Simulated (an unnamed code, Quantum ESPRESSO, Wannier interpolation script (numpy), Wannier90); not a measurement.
# Do two codes agree on the Hall response of 1T CrSe2 monolayer?, part 2 of 3

The same cell of 1T CrSe2 monolayer goes through two programs. Which numbers are robust?

unnamed code, and Quantum ESPRESSO with Wannier90; PBE, plane waves, spinors with spin–orbit coupling; Wannier interpolation.

So far. Step 5 (Topological invariants): The lowest 46 bands and the next ones touch, or come too close for this mesh to tell, so no index of the whole zone is read. Step 6 (Overlaps and projections): The run wrote the overlaps, projections and energies for the next step.

### Step 7. Interpolation on dense meshes

Level of this step: Wannier interpolation of PBE plane-wave DFT on spinors with spin-orbit coupling, norm-conserving fully relativistic potentials; rigid bands, intrinsic parts; majority spin along the axis (Wannier interpolation script (numpy)).

The Berry curvature peaks sharply where spin–orbit coupling splits states near the Fermi energy, so the sum is repeated on finer meshes, and a temperature smooths the occupation step.

A script picks the subspace from the projections, lowers the spread by a short descent, and takes spin and orbital operators from the orthonormalised projections. Pairs of states closer than 0.02 eV are damped in the spin and orbital sums (the key broadening serves the optics alone). Meshes are rounded to multiples of the Wannier mesh, and the results are averaged over the point group, which imposes its zeros and equalities. The tops of the windows are set anew from the energies on the Wannier mesh. The cell holds 16.0 Å along the normal, vacuum included. Logs give S/cm of that cell; tables and results give the sheet's conductance, and components with a current or field along the normal have no meaning. The axis is that of the majority spin, which the programs print as a positive magnetization.

Input file berry.in:

```
seed = w
model = projections
fermi_energy = 0.35312
temperature = 100
threads = 4
electrons = 18
moments = 0.000 0.000 2.348  -0.000 -0.000 -0.107  0.000 0.000 -0.107
meshes = 55 55 1  115 115 1  175 175 1
reduce_mesh = true
outer_window = -13.67 11.82
frozen_window = -13.67 3.35
subspace_iterations = 15
spread_steps = 150
start = atomic
broadening = 0.1
plane = -0.5 -0.5 -0.0  1 0 0  0 1 0
plane_points = 61
node_window = 0.2
node_mesh = 14
tight_binding_limit = true
bands_file = bands.tsv
path = 0 0 0  0.5 0 0  0.33333333 0.33333333 0  0 0 0
check_window = 1.5
```

On the command line:

```console
$ python berry.py berry.in
```

Output:

```text
Wannier interpolation of Berry-phase quantities

 bands 78, functions 28, k-points 25 (5 5 1), neighbours 8
 states in the outer window: 44 to 49; frozen: 23 to 25
 subspace: Omega_I = 34.5570 A^2 after 15 iterations; least singular value of the projections 2.72e-01; spread descent 150 steps; share on the trial orbitals 0.9810
 total spread 40.9443 A^2
   n      centre (A)                     spread (A^2)
   1    0.0007   -0.0001    7.9950     4.1843
   2    0.0003   -0.0001    7.9950     4.8456
   3    0.0006    0.0001    7.9951     0.7355
   4    0.0002    0.0001    7.9952     1.0681
   5   -0.0006    0.0000    7.9950     0.7742
   6   -0.0002    0.0000    7.9951     0.9374
[...]
sums are averaged over 12 operations of the point group (6 with time reversal)
 Fermi level of the model for 18 electrons at 100 K: 0.3342 eV (-19 meV from the typed one)

 bands on the path within 1.5 eV of the Fermi level: miss against the run's own, r.m.s. 11.2 meV, largest 54 meV (546 levels)
 model ready after 4 s

 anomalous Hall conductivity at the Fermi level (S/cm)
   mesh            T = 0: yz          zx          xy    |  T: yz          zx          xy       seconds   points summed
   55   55    1          0.0         0.0       164.4  |         0.0         0.0       168.1       1.2      3025
  115  115    1          0.0         0.0       176.6  |         0.0         0.0       174.2       0.6      1400
  175  175    1          0.0         0.0       174.6  |         0.0         0.0       174.2       1.1      3000
 mesh 55 55 1: spin Hall z:xy x:yz y:zx      -6.3      -3.0      -5.0; orbital     129.2      -8.9     154.3; Nernst   0.000   0.000   0.232
 mesh 115 115 1: spin Hall z:xy x:yz y:zx      -9.0      -3.1      -4.9; orbital     127.8      -9.0     153.0; Nernst   0.000   0.000   0.234
 mesh 175 175 1: spin Hall z:xy x:yz y:zx      -9.7      -3.1      -5.0; orbital     127.3      -8.9     153.2; Nernst   0.000   0.000   0.233
 without the off-diagonal position elements, mesh 115 115 1, at T:         0.0         0.0       174.0
 largest part removed by the averaging on the shifted mesh 55 55 1 (noise of model and mesh): ahc 0, shc 1, ohc 10

 at the Fermi level, T = 100 K: states below 17.999, density of states 2.471 /eV a cell
 anomalous Nernst conductivity yz zx xy (A/(m K)):     0.000     0.000     0.233
 plasma energies xx yy zz (eV):    1.896    1.896    0.000
 spin moment of the model (muB):    0.000    0.000    2.194
 orbital moment about the atoms (muB):   0.0000   0.0000  -0.0360
 spin Hall conductivity ((hbar/e) S/cm); rows current, columns field
   x        14.5        0.0        0.0
             0.0      -14.5       -3.1
             0.0        5.0        0.0
   y         0.0      -14.5        3.1
           -14.5        0.0        0.0
            -5.0        0.0        0.0
   z         0.0       -9.7        0.0
             9.7        0.0        0.0
             0.0        0.0        0.0
 orbital (atom-centred) Hall conductivity ((hbar/e) S/cm); rows current, columns field
   x       157.9        0.0        0.0
             0.0     -157.9       -8.9
             0.0     -153.2        0.0
   y         0.0     -157.9        8.9
          -157.9        0.0        0.0
           153.2        0.0        0.0
   z         0.0      127.3        0.0
          -127.3        0.0        0.0
             0.0        0.0        0.0
[...]
curvature map on 61 x 61 points: largest |Omega| x y z (A^2)        0.2        0.3       43.2

 touching points of neighbouring bands within 0.2 eV: 0 found (0 s; the search isn't exhaustive)
    k (fractional)              lower band  E-EF (eV)  Chern number

 done after 9 s
```

The job ended after 9.1 s (4 threads of Arm Neoverse V2, shared host; peak memory 0.15 GiB).

The model follows the run's bands within 1.5 eV of the Fermi energy to 11 meV r.m.s. and 54 meV at worst, inside the 50 and 400 meV that were set as limits.

On the meshes from coarse to fine the Hall conductance at 100 K reads 0.694, 0.719 and 0.719 e²/h. The last step changes it by under 1 %, so at the Fermi energy the sum has settled for this model.

On the meshes from coarse to fine the spin Hall component z:xy at 100 K reads -0.026, -0.037 and -0.040 (hbar/e) e²/h. The value is small, and the last step changes it by about 0.003.

T = 100 K, mesh [175, 175, 1]. The anomalous Hall conductivity, xy by shift of the Fermi energy, zero at the neutral filling:

| shift of the Fermi energy (eV) | anomalous Hall conductivity, xy (e²/h) |
| --- | --- |
| -1.50 | 1.29 |
| -1.35 | -1.09 |
| -1.20 | 0.403 |
| -1.05 | -3.38 |
| -0.95 | 1.18 |
| -0.80 | -0.642 |
| -0.65 | 0.161 |
| -0.50 | 0.569 |
| -0.35 | 0.463 |
| -0.20 | 0.266 |
| -0.05 | 0.965 |
| 0.00 | 0.719 |
| 0.05 | 0.558 |
| 0.20 | 0.425 |
| 0.35 | 0.397 |
| 0.50 | 0.148 |
| 0.65 | -0.308 |
| 0.80 | -0.66 |
| 0.95 | -0.49 |
| 1.05 | -0.132 |
| 1.20 | -0.006 |
| 1.35 | -0.009 |
| 1.50 | 0.312 |

T = 100 K, mesh [175, 175, 1]. Table of spin Hall conductivity, z:xy by shift of the Fermi energy, zero at the neutral filling:

```
shift of the Fermi energy (eV)  spin Hall conductivity, z:xy ((hbar/e) e²/h)
                         -1.50                                        -0.537
                         -1.40                                        -0.327
                         -1.30                                        -0.246
                         -1.20                                        -0.289
                         -1.10                                        -0.116
                         -1.00                                        -0.855
                         -0.90                                         0.182
                         -0.80                                         0.472
                         -0.65                                         0.431
                         -0.55                                         0.377
                         -0.45                                          0.18
                         -0.35                                         0.085
                         -0.25                                         0.073
                         -0.15                                        -0.229
                         -0.05                                        -0.163
                          0.00                                         -0.04
                          0.05                                          0.05
                          0.15                                          0.15
                          0.25                                         0.173
                          0.35                                         0.207
                          0.45                                         0.261
                          0.55                                         0.291
                          0.65                                         0.292
                          0.80                                         0.325
                          0.90                                         0.291
                          1.00                                          0.17
                          1.10                                         0.011
                          1.20                                        -0.001
                          1.30                                        -0.002
                          1.40                                        -0.003
                          1.50                                        -0.002
```

### Step 8. The state with spin–orbit coupling, Quantum ESPRESSO

The second program starts from the same cell and the same pattern of moments (typed as fractions of the valence charge, somewhat larger).

Starting order: parallel moments, majority spin along (0.00, 0.00, 1.00).

Input file scf.in:

```
&control
  calculation = 'scf', prefix = 'w', outdir = './tmp', pseudo_dir = './pseudo'
/
&system
  ibrav = 0, nat = 3, ntyp = 2
  ecutwfc = 80
  occupations = 'smearing', smearing = 'gauss', degauss = 0.009996
  nbnd = 59
  noncolin = .true., lspinorb = .true.
  starting_magnetization(1) = 0.321, angle1(1) = 0.0000, angle2(1) = 0.0000
/
&electrons
  conv_thr = 1e-09, mixing_beta = 0.4, mixing_mode = 'TF', electron_maxstep = 100
/
CELL_PARAMETERS angstrom
 3.45365304 -0.00000000 0.00000000
 -1.72682652 2.99095127 -0.00000000
 0.00000000 0.00000000 15.99000000
ATOMIC_SPECIES
 Cr 1.0 Cr.upf
 Se 1.0 Se.upf
ATOMIC_POSITIONS crystal
 Cr -0.00000000 0.00000000 0.50000000
 Se 0.33333333 0.66666667 0.59334276
 Se 0.66666667 0.33333333 0.40665724
K_POINTS automatic
 7 7 1 0 0 0
```

On the command line:

```console
$ OMP_NUM_THREADS=1 mpirun -n 4 pw.x -nk 4 -in scf.in > scf.out
```

Output:

```text
[excerpt: banner, timings and solver notes left out]
Program PWSCF v.7.5 starts
     bravais-lattice index     =            0
     lattice parameter (alat)  =       6.5265  a.u.
     unit-cell volume          =    1114.6361 (a.u.)^3
     number of atoms/cell      =            3
     number of atomic types    =            2
     number of electrons       =        46.00
     number of Kohn-Sham states=           59
[...]
Called by *egterg:
     Called by h_psi:
     General routines
     Parallel routines
=------------------------------------------------------------------------------=
   JOB DONE.
=------------------------------------------------------------------------------=
=------------------------------------------------------------------------------=
   JOB DONE.
=------------------------------------------------------------------------------=
[key lines of the parts left out:]
total magnetization       =     0.00    -0.00     2.26 Bohr mag/cell
!    total energy              =    -662.94647700 Ry
the Fermi energy is     0.3479 ev
convergence has been achieved in  33 iterations
```

Read from the output:

```yaml
fermi_energy: 0.3479 eV
magnetization: 0, 0, 2.26 μB
absolute_magnetization: 3.19 μB
```

The run ends ferromagnetic, in the typed pattern.

### Step 9. States on the Wannier mesh

This interface needs every point of a uniform mesh, without symmetry, and many empty states for the outer window.

Input file nscf.in:

```
&control
  calculation = 'nscf', prefix = 'w', outdir = './tmp', pseudo_dir = './pseudo', verbosity = 'low'
/
&system
  ibrav = 0, nat = 3, ntyp = 2
  ecutwfc = 80
  occupations = 'smearing', smearing = 'gauss', degauss = 0.009996
  nbnd = 122
  noncolin = .true., lspinorb = .true.
  starting_magnetization(1) = 0.321, angle1(1) = 0.0000, angle2(1) = 0.0000
  nosym = .true., noinv = .true.
/
&electrons
  conv_thr = 1e-09, mixing_beta = 0.4, mixing_mode = 'TF', electron_maxstep = 100, diago_full_acc = .true.
/
CELL_PARAMETERS angstrom
 3.45365304 -0.00000000 0.00000000
 -1.72682652 2.99095127 -0.00000000
 0.00000000 0.00000000 15.99000000
ATOMIC_SPECIES
 Cr 1.0 Cr.upf
 Se 1.0 Se.upf
ATOMIC_POSITIONS crystal
 Cr -0.00000000 0.00000000 0.50000000
 Se 0.33333333 0.66666667 0.59334276
 Se 0.66666667 0.33333333 0.40665724
K_POINTS crystal
25
 0.0000000000 0.0000000000 0.0000000000 0.04000000
 0.0000000000 0.2000000000 0.0000000000 0.04000000
 0.0000000000 0.4000000000 0.0000000000 0.04000000
 ... (the rest of the uniform mesh)
```

On the command line:

```console
$ OMP_NUM_THREADS=1 mpirun -n 4 pw.x -nk 4 -in nscf.in > nscf.out
```

Output:

```text
[excerpt: banner, timings and solver notes left out]
[banner, memory and clock lines left out]
     bravais-lattice index     =            0
     lattice parameter (alat)  =       6.5265  a.u.
     unit-cell volume          =    1114.6361 (a.u.)^3
     number of atoms/cell      =            3
     number of atomic types    =            2
     number of electrons       =        46.00
     number of Kohn-Sham states=          122
     kinetic-energy cutoff     =      80.0000  Ry
     charge density cutoff     =     320.0000  Ry
[...]
15.2823  15.3010  15.6672  15.7317  16.1985  16.2867  16.6139  16.6327
    17.2310  17.2365  17.8779  17.9157  17.9965  18.0576  18.3248  18.4180
    19.0364  19.1074  19.4521  19.4666  19.5481  19.6075  20.0089  20.2430
    20.8320  20.8875  21.0449  21.1133  22.0676  22.0904  22.3455  22.6135
    23.0371  23.1052
     the Fermi energy is     0.2707 ev
     (compare with:     0.3479 eV, computed in scf)
     XML data file, pseudopotentials, collected wavefunctions
```

### Step 10. Overlaps, projections and spin matrices

Overlaps between neighbouring points give spreads and the position operator; the spin matrices serve the spin current.

Input file pw2wan.in:

```
&inputpp
  outdir = './tmp', prefix = 'w', seedname = 'w'
  write_mmn = .true., write_amn = .true., write_spn = .true., spn_formatted = .true.
/
```

On the command line:

```console
$ OMP_NUM_THREADS=1 mpirun -n 4 pw2wannier90.x -in pw2wan.in > pw2wannier90.out
```

Output:

```text
[excerpt: banner, timings and solver notes left out]
[banner, memory and clock lines left out]
     Reading nscf_save data
     ./tmp/w.save/
     IMPORTANT: XC functional enforced from input :
     Exchange-correlation= PBE
                           (   1   4   3   4   0   0   0)
     Any further DFT definition will be discarded
     Please, verify this is what you really want
     Reading collected, re-writing distributed wavefunctions
      Spin CASE ( non-collinear )
  Wannier mode is: standalone
  -----------------
  *** Reading nnkp
  -----------------
[...]
0.000000    0.000000    2.314940  2  1  1    1.000000
[... cut ...]
  *** Compute  A projections
  Number of local k points =       25
  AMN calculated
  ---------------
  *** Compute  M
  ---------------
  Number of local k points =       25
  MMN calculated
  ------------------
  *** Compute  Spin
  ------------------
  Number of local k points =       25
  SPIN calculated
  *** Orbital terms are not computed
  *** SHC terms are not computed
  ----------------
  *** Write bands
  ----------------
  *** Plot info is not printed
  *** Parity info is not printed
  ------------
  *** Stop pp
  ------------
     Internal routines:
     Internal routines:
```

### Step 11. Wannier90

The subspace is chosen for smoothness across the zone with the frozen states kept; with no localisation steps the functions are the projections of the trial orbitals on that subspace.

Input file w.win:

```
num_wann = 28
num_bands = 94
exclude_bands = 1-28
dis_win_max = 21.48
dis_froz_max = 3.35
dis_num_iter = 100
dis_conv_tol = 1e-7
dis_mix_ratio = 0.8
num_iter = 0
conv_tol = 1e-6
conv_window = 4
num_print_cycles = 50
guiding_centres = true
spinors = true
spn_formatted = true
write_u_matrices = true
begin projections
f=-0.000000,0.000000,0.500000:s;d
f=0.333333,0.666667,0.593343:s;p
f=0.666667,0.333333,0.406657:s;p
end projections
begin unit_cell_cart
ang
 3.45365304 -0.00000000 0.00000000
 -1.72682652 2.99095127 -0.00000000
 0.00000000 0.00000000 15.99000000
end unit_cell_cart
begin atoms_frac
Cr -0.00000000 0.00000000 0.50000000
Se 0.33333333 0.66666667 0.59334276
Se 0.66666667 0.33333333 0.40665724
end atoms_frac
mp_grid = 5 5 1
begin kpoints
 0.0000000000 0.0000000000 0.0000000000
 0.0000000000 0.2000000000 0.0000000000
 0.0000000000 0.4000000000 0.0000000000
 ... (the rest of the uniform mesh)
end kpoints
```

On the command line:

```console
$ OMP_NUM_THREADS=1 mpirun -n 4 wannier90.x w > wannier90.out
```

Output:

```text
[excerpt: banners, tables of k-points and intermediate centres left out]
                                    SYSTEM
                                    ------
                              Lattice Vectors (Ang)
                    a_1     3.453653  -0.000000   0.000000
                    a_2    -1.726827   2.990951  -0.000000
                    a_3     0.000000   0.000000  15.990000
                   Unit Cell Volume:     165.17203  (Ang^3)
                        Reciprocal-Space Vectors (Ang^-1)
                    b_1     1.819287   1.050366  -0.000000
[...]
 All done: wannier90 exiting
```

Read from the output:

```yaml
gauge_invariant_spread: 30.02 Å²
diagonal_spread: 0.05693 Å²
off_diagonal_spread: 10.07 Å²
total_spread: 40.14 Å²
```

Interpolated by postw90 (geninterp) along a path through the zone, the model misses the run's bands near the Fermi energy by 9.3 meV r.m.s. (40 meV at most).

(Part 2 of 3 ends here.)

[Logs and program files are shortened in this print: banners, set-up blocks, solver, clock and traceback lines can be left out without a mark of their own.]

[Logs are printed without paths, hosts, clocks, repeated set-up lines and the standing remarks that a program may print on its own settings, such as how far it seeks lower states.]

[Hosts, paths, dates, database ids (printed as entryN), source tags and the programs' standing remarks are cut or masked in the printed files.]

[Where a cell is said to come from a database of computed structures, the database is the Materials Project.]

[Lattice constants of own cells that a recipe calls measured were typed without a cited source.]
